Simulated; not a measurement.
# NiSi2/Si/NiSi2: the effect of an inserted layer, part 3 of 3

What does a monolayer at the interface do to tunnelling in NiSi2/Si/NiSi2? Both electrodes are NiSi2 fluorite(111); the barrier is Si diamond(111) (whole bilayers). In the first transport cell, after relaxation, the nearest pair of electrode and barrier is Si–Si at 2.36 Å, along the normal, at the lower face and Si–Si at 2.36 Å, along the normal, at the upper one. Added layers are forced onto the same net, whatever their own spacing. All share a net of side 3.854 Å, which strains the lower electrode by +0.4 % and the barrier by -0.4 %, against typed lattice constants near PBE's. The first steps treat the bulk electrodes alone.

PBE DFT, plane waves, PAW files (the session's first sound run).

So far, transmission at the Fermi level (a spin, zone mean): step 4 (T(E) of the junction, inserted clean, atomic planes in the barrier 6) 0.0942; step 5 (conductance on a fine mesh, inserted clean, atomic planes in the barrier 6) 0.125; step 7 (transmission over a wide range of energy, inserted 1 monolayer of La at the …) 0.0941; step 8 (conductance on a fine mesh, inserted 1 monolayer of La at the left face, gap …) 0.0666.

## Step 9: Relaxation, 15 atoms, inserted 1 monolayer of Ta at the left face (continued)

Relaxation path:

| step | energy less that of the first step (eV) | largest force component (eV/Å) |
| --- | --- | --- |
| 1 | 0.0000 | 1.9365 |
| 2 | -0.9101 | 1.0888 |
| 3 | -1.3114 | 0.7140 |
| 4 | -1.4202 | 0.5907 |
| 5 | -1.4462 | 0.1644 |
| 6 | -1.4490 | 0.3090 |
| 7 | -1.4569 | 0.0094 |
| 8 | -1.4569 | 0.0094 |

Forces are held to the 6 operations that the run works with; a distortion that breaks them can't arise in this run.

The atoms that moved most (Å):

| atom | dx | dy | dz | length |
| --- | --- | --- | --- | --- |
| Ni3 | 0.000 | 0.000 | 0.620 | 0.620 |
| Si1 | 0.000 | 0.000 | 0.561 | 0.561 |
| Si4 | 0.000 | 0.000 | 0.545 | 0.545 |
| Si6 | 0.000 | 0.000 | -0.296 | 0.296 |
| Si7 | 0.000 | 0.000 | -0.246 | 0.246 |
| Si8 | 0.000 | 0.000 | -0.240 | 0.240 |
| Si11 | 0.000 | 0.000 | -0.239 | 0.239 |
| Si9 | 0.000 | 0.000 | -0.237 | 0.237 |

The largest force component on a free atom ends at 0.0094 eV/Å. The work functions of the outer faces are 5.26 and 5.31 eV.

## Step 10: The open system: T(E), inserted 1 monolayer of Ta at the left face, gap between the electrodes 13.36 Å

This step: PBE DFT, plane waves, PAW files; ballistic transmission by layer matching between semi-infinite leads.

System of this step: NiSi2/1 monolayer of Ta/Si/NiSi2. The cell holds 57 atoms: 40 Si, 16 Ni and 1 Ta. Cell: a = 3.854 Å, b = 3.854 Å, c = 77.800 Å, α = 90.0°, β = 90.0°, γ = 120.0°. Regions: left electrode, 25 atoms (17 Si and 8 Ni); barrier, 7 atoms (1 Ta and 6 Si); right electrode, 25 atoms (17 Si and 8 Ni). Vacuum lies along c.

Contents of input.yaml:

```yaml
crystal:
  lattice:
    - [3.854, 0.0, 0.0]
    - [-1.927, 3.3376619062, 0.0]
    - [0.0, 0.0, 77.8000878802]
  atoms:
    - { symbol: Si, position: [0.0, 0.0, 0.0899741914] }
    - { symbol: Si, position: [0.66666667, 0.33333333, 0.1101016513] }
    - { symbol: Ni, position: [0.0, 0.0, 0.1203114661] }
    - { symbol: Si, position: [0.33333333, 0.66666667, 0.1305212808] }
    - { symbol: Si, position: [0.0, 0.0, 0.1506487408] }
    - { symbol: Ni, position: [0.33333333, 0.66666667, 0.1608585555] }
    - { symbol: Si, position: [0.66666667, 0.33333333, 0.1710683703] }
    - { symbol: Si, position: [0.33333333, 0.66666667, 0.1911958302] }
[... 45 atom lines left out ...]
    - { symbol: Si, position: [0.33333333, 0.66666667, 0.8694787192] }
    - { symbol: Ni, position: [0.66666667, 0.33333333, 0.8796885339] }
    - { symbol: Si, position: [0.0, 0.0, 0.8898983487] }
    - { symbol: Si, position: [0.66666667, 0.33333333, 0.9100258086] }
kpoints:
  mp_grid: { grid: [8, 8, 1] }
scf:
  occupations: { method: fermi_dirac, width: 0.1 }
  max_iter: 150
hamiltonian:
  xc: pbe
output:
  transmission:
    kmesh: [12, 12]
    e_range: [-2.5, 2.5]
    de: 0.1
    leads: [[10, 13], [43, 46]]
  dos: { projected: true, e_range: [-6, 5], de: 0.05 }
  write_potential: true
  write_density: true
  volumetric_format: npy
```

Started as:

```console
$ dft run input.yaml --threads 8 --pin off --max-ram 24576MiB --backend cpu --events-out ev --progress --plain --runs-dir out
```

It took 3.4 min on 8 threads of Arm Neoverse V2, shared host; peak memory 10 GiB; 25 min of CPU time.

One spin. Transmission, zone mean against energy, zero at the Fermi level:

| energy (eV) | transmission, zone mean |
| --- | --- |
| -2.50 | 0.246 |
| -2.40 | 0.196 |
| -2.20 | 0.332 |
| -2.10 | 0.358 |
| -2.00 | 0.261 |
| -1.80 | 0.201 |
| -1.70 | 0.201 |
| -1.60 | 0.157 |
| -1.40 | 0.264 |
| -1.30 | 0.203 |
| -1.10 | 0.332 |
| -1.00 | 0.276 |
| -0.90 | 0.241 |
| -0.70 | 0.153 |
| -0.60 | 0.200 |
| -0.50 | 0.141 |
| -0.30 | 0.0744 |
| -0.20 | 0.128 |
| -0.10 | 0.155 |
| 0.00 | 0.115 |
| 0.10 | 0.0493 |
| 0.20 | 0.0714 |
| 0.30 | 0.0745 |
| 0.50 | 0.0413 |
| 0.60 | 0.0401 |
| 0.70 | 0.0506 |
| 0.90 | 0.0360 |
| 1.00 | 0.0587 |
| 1.10 | 0.128 |
| 1.30 | 0.167 |
| 1.40 | 0.153 |
| 1.60 | 0.126 |
| 1.70 | 0.153 |
| 1.80 | 0.176 |
| 2.00 | 0.158 |
| 2.10 | 0.321 |
| 2.20 | 0.534 |
| 2.40 | 0.650 |
| 2.50 | 0.706 |

At the Fermi level the transmission is 0.12, as a zone mean for one spin on this coarse mesh. In the worse lead the potential repeats within 12 meV, which the program lets pass.

## Step 11: Conductance, inserted 1 monolayer of Ta at the left face, gap between the electrodes 13.36 Å

input.yaml, as its differences from that of step 10:

```diff
@@ -72,9 +72,5 @@
   transmission:
-    kmesh: [12, 12]
-    e_range: [-2.5, 2.5]
-    de: 0.1
+    kmesh: [24, 24]
+    e_range: [-0.26, 0.27]
+    de: 0.0375
     leads: [[10, 13], [43, 46]]
-  dos: { projected: true, e_range: [-6, 5], de: 0.05 }
-  write_potential: true
-  write_density: true
-  volumetric_format: npy
```

The job ended after 3.9 min (8 threads; peak memory 9.7 GiB; 26 min of CPU time).

One spin. Table of transmission, zone mean by energy, zero at the Fermi level:

| energy (eV) | transmission, zone mean |
| --- | --- |
| -0.260 | 0.104 |
| -0.223 | 0.117 |
| -0.185 | 0.132 |
| -0.147 | 0.137 |
| -0.110 | 0.132 |
| -0.072 | 0.137 |
| -0.035 | 0.126 |
| 0.003 | 0.106 |
| 0.040 | 0.102 |
| 0.077 | 0.101 |
| 0.115 | 0.0776 |
| 0.152 | 0.0631 |
| 0.190 | 0.0679 |
| 0.228 | 0.0755 |
| 0.265 | 0.0854 |

G = 6.8e13 S/m² (1/G = 0.0147 Ω µm²), 0.93 times the clean junction, a change inside the error estimates. The largest error estimate is 22 %, from the leads' potential steps. In the worse lead the potential repeats within 12 meV, which the program lets pass, though it still puts 22 % of error on the junction's conductance through them.

## Step 12: The runs side by side

This step: Conductance with and without an inserted layer.

No new run: the results side by side.

Ladder, by row:

| level | run | G (S/m²) | resistance beyond half of each lead's own (Ω µm²) | core seconds |
| --- | --- | --- | --- | --- |
| clean | converged | 7.33e13 | 0.01204 | 1008 |
| 1 monolayer of La at the left face | converged | 3.77e13 | 0.02489 | 1642 |
| 1 monolayer of Ta at the left face | converged | 6.81e13 | 0.01307 | 1549 |

## Step 13: Results

```
conductance, clean                              : 7.3e13 S/m²
conductance, 1 monolayer of La at the left face : 3.8e13 S/m²
conductance, 1 monolayer of Ta at the left face : 6.8e13 S/m²
```

With 1 monolayer of La at the left face the conductance is 0.51 times that of the clean junction. With 1 monolayer of Ta at the left face the conductance is 0.93 times that of the clean junction, a change inside the error estimates. The program's largest error estimate on these conductances is 33 %, from the leads' potential steps, in the run that gave 3.8e13 S/m². No spin-orbit coupling, phonons, disorder or image charges enter; the interfaces are ordered, one cell wide and lattice-matched by strain. Semilocal gaps are too small, which can bring a band edge of the barrier nearer to the Fermi level than it is.

[Logs are printed without paths, hosts, clocks, repeated set-up lines and the standing remarks that a program may print on its own settings, such as how far it seeks lower states.]

[Hosts, paths, dates, database ids (printed as entryN), source tags and the programs' standing remarks are cut or masked in the printed files.]
